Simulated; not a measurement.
# HfZnO3 (model cell, started as cubic perovskite with Hf in the octahedra): following an unstable mode

Wanted: the energy along a soft mode of HfZnO3 (model cell, started as cubic perovskite with Hf in the octahedra) and the structure at the end.

Main program and level: unnamed code; DFT PBEsol, scalar-relativistic, plane waves, PAW; PAW set soft_1.

The structure was built from a prototype and need not be the compound's stable phase.

## 1. The structure

The structure is cubic, space group Pm-3m (No. 221). The conventional cell has a = 4.047 Å, b = 4.047 Å, c = 4.047 Å, α = 90.00°, β = 90.00°, γ = 90.00°. Nearest to Zn lie 12 O at 2.86 Å. Hf has 6 O at 2.02 Å nearest. Nearest to O lie 2 Hf at 2.02 Å. Farther neighbours and most contacts between anions are not listed.

## 2. Phonons on a q mesh

The cell comes from relaxations at this level that are not shown. Stability and thermal properties need the whole zone. Linear response on a 4×4×4 q mesh gives force constants as far as a supercell of that size would.

Contents of input.yaml:

```yaml
crystal:
  lattice:
    - [4.047187857, 0.0, 0.0]
    - [0.0, 4.047187857, 0.0]
    - [0.0, 0.0, 4.047187857]
  atoms:
    - { symbol: Zn, position: [0.0, 0.0, 0.0] }
    - { symbol: Hf, position: [0.5, 0.5, 0.5] }
    - { symbol: O, position: [0.5, 0.5, 0.0] }
    - { symbol: O, position: [0.5, 0.0, 0.5] }
    - { symbol: O, position: [0.0, 0.5, 0.5] }
kpoints:
  mp_grid: { grid: [12, 12, 12] }
hamiltonian:
  xc: pbesol
  pseudopotentials: { kind: paw, paw: { folder: soft_1 }, xc_functional: pbe }
scf:
  occupations: { method: methfessel_paxton, width: 0.2 }
output:
  eigenvalues: true
phonons:
  method: dfpt
  qmesh: [4, 4, 4]
  temperatures: { t_max: 1000, t_step: 50 }
  qpath:
    path:
      - [[0.0, 0.0, 0.0], [0.0, 0.5, 0.0], [0.5, 0.5, 0.0], [0.0, 0.0, 0.0], [0.5, 0.5, 0.5], [0.0, 0.5, 0.0]]
      - [[0.5, 0.5, 0.5], [0.5, 0.5, 0.0]]
    npoints: 10
```

Run with:

```console
$ dft run input.yaml --threads 8 --pin off --max-ram 16384MiB --backend cpu --events-out ev --progress --plain --runs-dir out
```

Numbers of over 12 decimals in the logs are rounded to 6 here.

Output:

```text
Engine: dft, aarch64-unknown-linux-gnu
Pseudopotentials: kind: paw
Pseudopotential: Zn, paw, valence charge 12, recommended cutoff 420 eV (normal), soft_1/Zn.paw
Pseudopotential: Hf, paw, valence charge 26, recommended cutoff 420 eV (normal), soft_1/Hf.paw
Pseudopotential: O, paw, valence charge 6, recommended cutoff 420 eV (normal), soft_1/O.paw
Functional definition: PBEsol
  exchange = pbesol_x
  correlation = pbesol_c
Crystal: 5 atoms, lattice volume = 66.292 Å³
Basis set: ecut = 420 eV, 1309 PW (Γ), exchange–correlation on 60×60×60 points (8 copies of the dense FFT grid, shifted against one another)
Bands: 34, of which v1, the nominal top of the filled ones, is band 28 counted from 1 (27 counted from 0)
Symmetry: 48 space group operations
k-points: 84 of 1728
Non-local potential: Zn, projectors of the file, l = 0: 2, l = 1: 2, l = 2: 3, l = 3: 1
Non-local potential: Hf, projectors of the file, l = 0: 3, l = 1: 2, l = 2: 2, l = 3: 3
Non-local potential: O, projectors of the file, l = 0: 2, l = 1: 2, l = 2: 1
PAW form: soft (Blöchl's): semilocal exchange-correlation on the pseudo side does not see the compensation charge
PAW frozen core: Zn, regenerated for the run's functional, and the local potential with it (the file was generated under x = pbe(κ = 0.804, μ = 0.219515), c = pbe(β = 0.066725))
PAW frozen core: Hf, regenerated for the run's functional, and the local potential with it (the file was generated under x = pbe(κ = 0.804, μ = 0.219515), c = pbe(β = 0.066725))
PAW frozen core: O, regenerated for the run's functional, and the local potential with it (the file was generated under x = pbe(κ = 0.804, μ = 0.219515), c = pbe(β = 0.066725))
PAW one-centre angular grid: Zn, 590 points (default); XC on 64 Gauss nodes
PAW one-centre angular grid: Hf, 590 points (default); XC on 64 Gauss nodes
PAW one-centre angular grid: O, 110 points (default); XC on 64 Gauss nodes
Initial density: superposition of atomic densities (chi_scale 0.1, normalization cell, long waves kept (reshape's long-wave potential 0.00 eV rms))
Initial wavefunctions: pseudopotential atomic-orbital guess
Functional: x = pbesol(κ = 0.804, μ = 0.123457), c = pbesol(β = 0.046)
SCF iter   1: F=—  HF=-20567.382592 eV  |F-HF|=—  |Δ(HF+E_count)|=         —  Δρ=1.01e-1  dr2=8.38e0  ethr=3.10e-3  ⟨swp⟩=5.0  Hψ=10072  notcnv=0
preconditioner: auto → Resta (q_TF=auto, 2.653 Å⁻¹)  ε∞=5.1  [insulator: Δε(μ)=0.185 eV  Ē_g=16.540 eV  σ=0.200 eV  W_gap=0.69  n_scr=18 (ndim 8)  ℏωp=33.5 eV  f_vac=0.000  D(μ)=0.48/eV (n_scr^D=0)  ε∞_Penn≈5.1]
SCF iter   2: F=—  HF=-20565.397078 eV  |F-HF|=—  |Δ(HF+E_count)|=    1.99e0  S|Δr|=    0.00e0  Δρ=4.54e-2  dr2=2.52e0  ethr=3.10e-3  ⟨swp⟩=2.3  Hψ=6299  notcnv=0  defer=117
SCF iter   3: F=—  HF=-20564.618179 eV  |F-HF|=—  |Δ(HF+E_count)|=   7.79e-1  S|Δr|=    0.00e0  Δρ=2.17e-2  dr2=4.20e-1  ethr=3.10e-3  ⟨swp⟩=2.8  Hψ=6548  notcnv=0  defer=102
SCF iter   4: F=—  HF=-20564.361340 eV  |F-HF|=—  |Δ(HF+E_count)|=   2.57e-1  S|Δr|=    0.00e0  Δρ=8.31e-3  dr2=5.80e-2  ethr=7.50e-4  ⟨swp⟩=2.3  Hψ=6314  notcnv=0  defer=92
SCF iter   5: F=—  HF=-20564.355720 eV  |F-HF|=—  |Δ(HF+E_count)|=   5.62e-3  S|Δr|=    0.00e0  Δρ=2.95e-3  dr2=3.53e-3  ethr=1.04e-4  ⟨swp⟩=2.0  Hψ=4724  notcnv=0  defer=92
SCF iter   6: F=—  HF=-20564.355121 eV  |F-HF|=—  |Δ(HF+E_count)|=   6.00e-4  S|Δr|=    0.00e0  Δρ=6.86e-4  dr2=2.49e-4  ethr=6.30e-6  ⟨swp⟩=2.5  Hψ=5573  notcnv=0  defer=90
SCF iter   7: F=—  HF=-20564.355147 eV  |F-HF|=—  |Δ(HF+E_count)|=   2.67e-5  S|Δr|=    0.00e0  Δρ=6.30e-4  dr2=1.24e-4  ethr=4.45e-7  ⟨swp⟩=2.0  Hψ=4354  notcnv=0  defer=90
SCF iter   8: F=—  HF=-20564.355120 eV  |F-HF|=—  |Δ(HF+E_count)|=   2.73e-5  S|Δr|=    0.00e0  Δρ=1.49e-4  dr2=1.41e-5  ethr=2.22e-7  ⟨swp⟩=2.0  Hψ=5026  notcnv=0  defer=90
SCF iter   9: F=—  HF=-20564.355119 eV  |F-HF|=—  |Δ(HF+E_count)|=   1.27e-6  S|Δr|=    0.00e0  Δρ=2.86e-5  dr2=4.83e-7  ethr=2.52e-8  ⟨swp⟩=2.0  Hψ=5047  notcnv=0  defer=90
SCF iter  10: F=—  HF=-20564.355118 eV  |F-HF|=—  |Δ(HF+E_count)|=   3.54e-7  S|Δr|=    0.00e0  Δρ=3.92e-6  dr2=7.11e-9  ethr=8.62e-10  ⟨swp⟩=2.2  Hψ=4494  notcnv=0  defer=90
SCF iter  11: F=—  HF=-20564.355118 eV  |F-HF|=—  |Δ(HF+E_count)|=   3.83e-9  S|Δr|=    0.00e0  Δρ=9.13e-7  dr2=5.16e-10  ethr=1.27e-11  ⟨swp⟩=2.0  Hψ=5056  notcnv=0  defer=90
SCF iter  12: F=—  HF=-20564.355118 eV  |F-HF|=—  |Δ(HF+E_count)|=  2.66e-10  S|Δr|=    0.00e0  Δρ=2.08e-7  dr2=2.20e-11  ethr=1.00e-12  ⟨swp⟩=2.5  Hψ=4596  notcnv=0  defer=90
SCF iter  13: F=-20564.355118 eV  HF=-20564.355118 eV  |F-HF|=1.46e-11  |Δ(HF+E_count)|=  1.46e-11  S|Δr|=    0.00e0  Δρ=5.03e-8  dr2=9.72e-13  ethr=1.00e-12  ⟨swp⟩=10.8  Hψ=14646  notcnv=0
SCF 1 converged in 13 iterations: F = -20564.355118 eV  dr2 = 9.72e-13
  greatest PAW one-centre occupation: 0.999 electrons in one spin orbital (limit 2), on the Hf atom at site 1 (counted from 0), in its partial waves of l = 0
Initial density: read from a saved state, or passed on in memory by an earlier SCF of this step, an earlier step, the calling program or the single point that the run made first
iter 1 solved again at ethr=3.15e-7 eV; its pass at ethr=3.10e-3 eV (dr2=1.76e-4 eV) is discarded
SCF iter   1: F=—  HF=-20564.355119 eV  |F-HF|=—  |Δ(HF+E_count)|=         —  Δρ=7.80e-7  dr2=1.28e-10  ethr=3.15e-7  ⟨swp⟩=3.0  Hψ=17230  notcnv=0
eigensolver tolerance schedule: the retry pair's looser diagonalisation over-reported the residual by 1378288.30 of it (diagonalisation noise at an unbounded share of the residual, at the tolerance the schedule requests for it); recorded, not acted on — ethr = c·dr2/N_el stays at c = 1.0e-1
preconditioner: auto → LDOS  [metal: Δε(μ)=0.005 eV  Ē_g=14.950 eV  σ=0.200 eV  W_gap=0.02  n_scr=18 (ndim 8)  ℏωp=33.5 eV  f_vac=0.013  D(μ)=1.36/eV (n_scr^D=6)  β→1.0]
SCF iter   2: F=—  HF=-20564.355118 eV  |F-HF|=—  |Δ(HF+E_count)|=   8.84e-7  S|Δr|=    0.00e0  Δρ=8.40e-7  dr2=2.03e-10  ethr=1.00e-12  ⟨swp⟩=4.0  Hψ=9156  notcnv=0
SCF iter   3: F=—  HF=-20564.355118 eV  |F-HF|=—  |Δ(HF+E_count)|=  5.46e-11  S|Δr|=    0.00e0  Δρ=5.14e-7  dr2=5.45e-11  ethr=1.00e-12  ⟨swp⟩=2.0  Hψ=3338  notcnv=0
SCF iter   4: F=—  HF=-20564.355118 eV  |F-HF|=—  |Δ(HF+E_count)|=  3.64e-12  S|Δr|=    0.00e0  Δρ=3.41e-7  dr2=2.51e-11  ethr=1.00e-12  ⟨swp⟩=1.0  Hψ=2856  notcnv=0
SCF iter   5: F=-20564.355118 eV  HF=-20564.355118 eV  |F-HF|=7.28e-12  |Δ(HF+E_count)|=  3.64e-12  S|Δr|=    0.00e0  Δρ=2.02e-7  dr2=8.99e-12  ethr=1.00e-12  ⟨swp⟩=2.0  Hψ=7155  notcnv=0
SCF 2 converged in 5 iterations: F = -20564.355118 eV  dr2 = 8.99e-12
phonons: the bands overlap, so this run is a metal and interpolates without the dipole-dipole term. If the crystal is really an insulator or semiconductor, its LO-TO splitting is missing
NSCF: frozen V_eff on 84 k-points
NSCF: frozen V_eff on 343 k-points
DFPT response loops at q = (0, 0, 0) (fractional): preconditioner auto → Kerker (q_TF=auto, 2.653 Å⁻¹) (partly filled bands, converged f_vac=0.013); β = 1.00, the filter's whole step (`scf.mixing.beta` (0.50) is not read by the response loops under this deck's `scf.mixing.preconditioner`; to damp them name `kerker` or `kerker_dos`, under which they read `scf.mixing.beta`, and type it under 1.00, their step now; both keys bind the ground state too); Broyden in place of MSR1
NSCF: frozen V_eff on 1176 k-points
DFPT response loops at q = (0, 0, 0.25) (fractional): mixed as the last ones told, above
NSCF: frozen V_eff on 686 k-points
DFPT response loops at q = (0, 0, -0.5) (fractional): mixed as the last ones told, above
NSCF: frozen V_eff on 2016 k-points
DFPT response loops at q = (0, 0.25, 0.25) (fractional): mixed as the last ones told, above
NSCF: frozen V_eff on 1176 k-points
DFPT response loops at q = (0, 0.25, -0.5) (fractional): mixed as the last ones told, above
NSCF: frozen V_eff on 686 k-points
DFPT response loops at q = (0, -0.5, -0.5) (fractional): mixed as the last ones told, above
NSCF: frozen V_eff on 3456 k-points
DFPT response loops at q = (0.25, 0.25, 0.25) (fractional): mixed as the last ones told, above
NSCF: frozen V_eff on 2016 k-points
DFPT response loops at q = (0.25, 0.25, -0.5) (fractional): mixed as the last ones told, above
NSCF: frozen V_eff on 1176 k-points
DFPT response loops at q = (0.25, -0.5, -0.5) (fractional): mixed as the last ones told, above
NSCF: frozen V_eff on 686 k-points
DFPT response loops at q = (-0.5, -0.5, -0.5) (fractional): mixed as the last ones told, above
SCF converged after 13 iterations
Stability not checked: this state was not tested for a lower state beside it, because cold or Methfessel-Paxton smearing, or corrected tetrahedra, fill the levels in a way that the test cannot read (fill_not_monotonic; see scf.lower_state_search)
Free energy (F): -20564.355118 eV
Harris-Foulkes:  -20564.355118 eV  (|F-HF|=1.46e-11)
Internal energy: -20564.358251 eV  (E = F + TS)
E sigma→0 (E₀):  -20564.355901 eV
Entropy (-TS):   0.003133 eV (0.627 meV/atom)
Fermi energy:    8.688481 eV
--- Per-component energies (eV) ---
  E_band       = -133.416291
  E_kinetic    = 1051.281735
  E_local      = -10566.783110  (includes V_loc(G=0)·N_el)
  E_nonlocal   = 1059.366778
  E_hartree    = 4760.997866
  E_xc         = -549.877085
  E_vxc        = -572.090011  (∫ρ·V_xc dr)
  E_paw        = -9915.989932  (= ΣΔE_a)
  E_vpaw       = -627.189496  (= ΣTr[D̂ρ^β])
  E_aug_tail   = 0.002126  (compensation charges beyond the density's cutoff)
  E_ewald      = -6405.510905
  E_core_change = 2.154276  (= ΣΔE_core)
  E_smearing   = 0.003133  (= −TS)
  E_closure    = 0.000000  (closes the sum)
  Σ components = -20564.355118   (vs F -20564.355118, Δ=0.00e0)
--- Band table (eV; the first three rows and the last of 84) ---
  k-point 0: bands = [... 24 lower, 7.7261, 7.7261, 8.4000, 8.4000, 8.4000, 13.1834, 13.1834, 13.1834, ... 2 higher]
  k-point 1: bands = [... 24 lower, 7.6710, 7.7078, 8.3635, 8.3786, 8.3786, 13.1909, 13.3427, 13.3427, ... 2 higher]
  k-point 2: bands = [... 24 lower, 7.5203, 7.6591, 8.3422, 8.3422, 8.6911, 13.2116, 13.7608, 13.7608, ... 2 higher]
  k-point 83: bands = [... 24 lower, 4.5089, 8.3186, 8.6732, 8.6732, 8.6732, 16.3840, 16.3840, 16.3840, ... 2 higher]
--- Phonons (Γ-DFPT): 4 representative perturbations + reference (Σ response iterations 12) ---
  ASR residual: 4.827e-5 → 0.000e0 eV/Å²; symmetrization residual: 8.401e-6 eV/Å²
  ASR residual per site (eV/Å²): 8.38e-6 4.83e-5 3.65e-5 3.65e-5 3.65e-5
  Γ frequencies (cm⁻¹): -341.20 -341.20 -341.20 -217.23 -217.23 -217.23 0.00 0.00 0.00 112.36 112.36 112.36 657.96 657.96 657.96
--- Phonons (arbitrary-q DFPT): 10 irreducible q on the 4×4×4 mesh ---
  q = [0.0000, 0.0000, 0.0000] (star 1, of the zone-centre solve; hermiticity 7.19e-7, symmetrization 3.29e-13): -341.20 -341.20 -341.20 -217.23 -217.23 -217.23 -0.00 -0.00 0.00 112.36 112.36 112.36 657.96 657.96 657.96
  q = [0.0000, 0.0000, 0.2500] (star 6, 9 solved perturbations in 4536 linear systems a pass and spin channel, the states on 588 of 1728 k-point pairs; hermiticity 5.83e-7, symmetrization 2.69e-13): -332.24 -260.26 -260.26 -197.96 -197.96 -146.98 43.84 43.84 101.14 117.56 117.56 171.80 657.87 657.87 752.20
  q = [0.0000, 0.0000, -0.5000] (star 3, 9 solved perturbations in 2646 linear systems a pass and spin channel, the states on 343 of 1728 k-point pairs; hermiticity 4.65e-7, symmetrization 1.14e-12): -319.61 -214.52 -214.52 -173.68 -173.68 -49.21 67.06 67.06 126.85 139.19 139.19 245.75 657.14 657.14 827.32
  q = [0.0000, 0.2500, 0.2500] (star 12, 9 solved perturbations in 7686 linear systems a pass and spin channel, the states on 1008 of 1728 k-point pairs; hermiticity 5.61e-7, symmetrization 6.62e-14): -315.23 -221.66 -214.72 -196.02 -180.42 -69.79 44.36 89.08 111.49 154.87 177.40 216.10 657.93 693.99 800.71
  q = [0.0000, 0.2500, -0.5000] (star 12, 15 solved perturbations on 588 of 1728 k-point pairs; hermiticity 4.53e-7, symmetrization 5.32e-14): -317.01 -208.82 -201.50 -153.26 -148.76 65.71 67.51 101.04 111.26 177.40 217.30 267.38 657.39 701.40 854.00
  q = [0.0000, -0.5000, -0.5000] (star 3, 9 solved perturbations in 2646 linear systems a pass and spin channel, the states on 343 of 1728 k-point pairs; hermiticity 4.27e-7, symmetrization 1.92e-13): -352.97 -208.46 -208.46 -106.22 9.40 9.40 60.10 111.58 111.58 235.23 235.23 293.09 657.14 723.25 888.12
  q = [0.2500, 0.2500, 0.2500] (star 8, 4 solved perturbations in 4536 linear systems a pass and spin channel, the states on 1728 of 1728 k-point pairs; hermiticity 1.08e-7, symmetrization 8.66e-13): -313.46 -254.26 -254.26 -164.45 -164.45 -96.16 142.26 142.26 149.79 212.45 212.45 243.77 693.57 693.57 840.01
  q = [0.2500, 0.2500, -0.5000] (star 12, 9 solved perturbations in 7686 linear systems a pass and spin channel, the states on 1008 of 1728 k-point pairs; hermiticity 1.32e-7, symmetrization 5.77e-13): -319.68 -262.90 -260.85 -158.77 -155.48 -105.84 142.45 148.65 195.16 233.14 249.95 277.26 692.17 705.34 877.86
  q = [0.2500, -0.5000, -0.5000] (star 6, 9 solved perturbations in 4536 linear systems a pass and spin channel, the states on 588 of 1728 k-point pairs; hermiticity 2.38e-7, symmetrization 9.68e-14): -351.46 -284.29 -284.29 -151.50 -151.50 -138.12 148.45 192.86 192.86 273.09 273.09 292.96 695.83 720.08 904.36
  q = [-0.5000, -0.5000, -0.5000] (star 1, 4 solved perturbations in 931 linear systems a pass and spin channel, the states on 343 of 1728 k-point pairs; hermiticity 1.37e-7, symmetrization 8.58e-13): -349.23 -349.23 -349.23 -155.27 -155.27 -155.27 193.02 193.02 193.02 304.18 304.18 304.18 718.33 718.33 924.68
  sum rule: each row above includes the acoustic sum rule's correction from the zone centre's row sums; it moved no ω² by more than (0.79 cm⁻¹)²
  mesh force constants: q→R imaginary residual 6.09e-19; ASR residual 4.827e-5 → 0.000e0 eV/Å²; symmetrization residual 1.776e-14 eV/Å²
  interpolated dispersion: 62 rows × 15 modes
  density of states and harmonic sums: on the 16×16×16 q-mesh, interpolated from the force constants of a 4×4×4 supercell (no non-analytic term)
  largest difference from the sums on the solved wave vectors: F 4.82e-2 eV, S 5.95e-5 and C_V 1.42e-5 eV/K
  zero-point energy: 0.199689 eV/cell   skipped modes (ω ≤ 0): 971, of them read as no rigid motion or as one in doubt: 968 (5.896e0 modes/cell left out, lowest -352.97 cm⁻¹)   left out of the sums: 3.93e-1 of the cell's modes: C_V's classical limit lies that fraction below 3 k_B per atom; for a crystal, a wire or a layer, F and S can be off by more, and a phonons.interpolated_qmesh denser along its periods is the remedy for the sampling
```

Elapsed: 25 min, on 8 threads of Arm Neoverse V2, shared host; peak memory 8.9 GiB.

This step gave:

| Property | Result |
| --- | --- |
| volume per atom | 13.26 Å³ |
| gap on the k-mesh | 0 eV |
| sum-rule residual before enforcement | 4.83e-5 eV/Å² |
| lowest frequency on the path | -353.0 cm⁻¹ |
| point group | m-3m |
| highest frequency on the path or at a solved wavevector | 924.7 cm⁻¹ |
| highest optical mode at the zone centre (no LO-TO term) | 658.0 cm⁻¹ |
| lowest optical zone-centre mode | -341.2 cm⁻¹ |
| lowest mode on the q mesh (acoustic modes at Γ apart) | -353.0 cm⁻¹ |

Frequencies (cm⁻¹) solved at each irreducible wavevector; negative means imaginary. Frequencies by wavevector, by row:

| q in reciprocal lattice units | star | mode 1 | mode 2 | mode 3 | mode 4 | mode 13 | mode 14 | mode 15 |
| --- | --- | --- | --- | --- | --- | --- | --- | --- |
| 0 0 0 | 1 | -341.2 | -341.2 | -341.2 | -217.2 | 658 | 658 | 658 |
| 0 0 0.25 | 6 | -332.2 | -260.3 | -260.3 | -198 | 657.9 | 657.9 | 752.2 |
| 0 0 -0.5 | 3 | -319.6 | -214.5 | -214.5 | -173.7 | 657.1 | 657.1 | 827.3 |
| 0 0.25 0.25 | 12 | -315.2 | -221.7 | -214.7 | -196 | 657.9 | 694 | 800.7 |
| 0 0.25 -0.5 | 12 | -317 | -208.8 | -201.5 | -153.3 | 657.4 | 701.4 | 854 |
| 0 -0.5 -0.5 | 3 | -353 | -208.5 | -208.5 | -106.2 | 657.1 | 723.2 | 888.1 |
| 0.25 0.25 0.25 | 8 | -313.5 | -254.3 | -254.3 | -164.4 | 693.6 | 693.6 | 840 |
| 0.25 0.25 -0.5 | 12 | -319.7 | -262.9 | -260.9 | -158.8 | 692.2 | 705.3 | 877.9 |
| 0.25 -0.5 -0.5 | 6 | -351.5 | -284.3 | -284.3 | -151.5 | 695.8 | 720.1 | 904.4 |
| -0.5 -0.5 -0.5 | 1 | -349.2 | -349.2 | -349.2 | -155.3 | 718.3 | 718.3 | 924.7 |

Interpolated from a 4×4×4 q mesh. The phonon branches at the labelled points (cm⁻¹):

| point | branch 1 | branch 2 | branch 3 | branch 4 | branch 12 | branch 13 | branch 14 | branch 15 |
| --- | --- | --- | --- | --- | --- | --- | --- | --- |
| Γ | -341 | -341 | -341 | -217 | 112 | 658 | 658 | 658 |
| halfway | -332 | -260 | -260 | -198 | 172 | 658 | 658 | 752 |
| X | -320 | -214 | -214 | -174 | 246 | 657 | 657 | 827 |
| halfway | -317 | -209 | -202 | -153 | 267 | 657 | 701 | 854 |
| M | -353 | -208 | -208 | -106 | 293 | 657 | 723 | 888 |
| halfway | -315 | -222 | -215 | -196 | 216 | 658 | 694 | 801 |
| Γ | -341 | -341 | -341 | -217 | 112 | 658 | 658 | 658 |
| halfway | -314 | -254 | -254 | -164 | 244 | 694 | 694 | 840 |
| R | -349 | -349 | -349 | -155 | 304 | 718 | 718 | 925 |
| halfway | -320 | -263 | -261 | -159 | 277 | 692 | 705 | 878 |
| X | -320 | -214 | -214 | -174 | 246 | 657 | 657 | 827 |
| jump to R | -349 | -349 | -349 | -155 | 304 | 718 | 718 | 925 |
| halfway | -352 | -284 | -284 | -152 | 293 | 696 | 720 | 904 |
| M | -353 | -208 | -208 | -106 | 293 | 657 | 723 | 888 |

Symmetry leaves 10 wavevectors to solve. The lowest mode among them, the acoustic zeros apart, lies at q = (0, -0.5, -0.5) and is imaginary, 353.0i cm⁻¹, so the energy falls along it.

(Part 1 of 3 ends here.)

[Logs are printed without paths, hosts, clocks, repeated set-up lines and the standing remarks that a program may print on its own settings, such as how far it seeks lower states.]

[Hosts, paths, dates, database ids (printed as entryN), source tags and the programs' standing remarks are cut or masked in the printed files.]
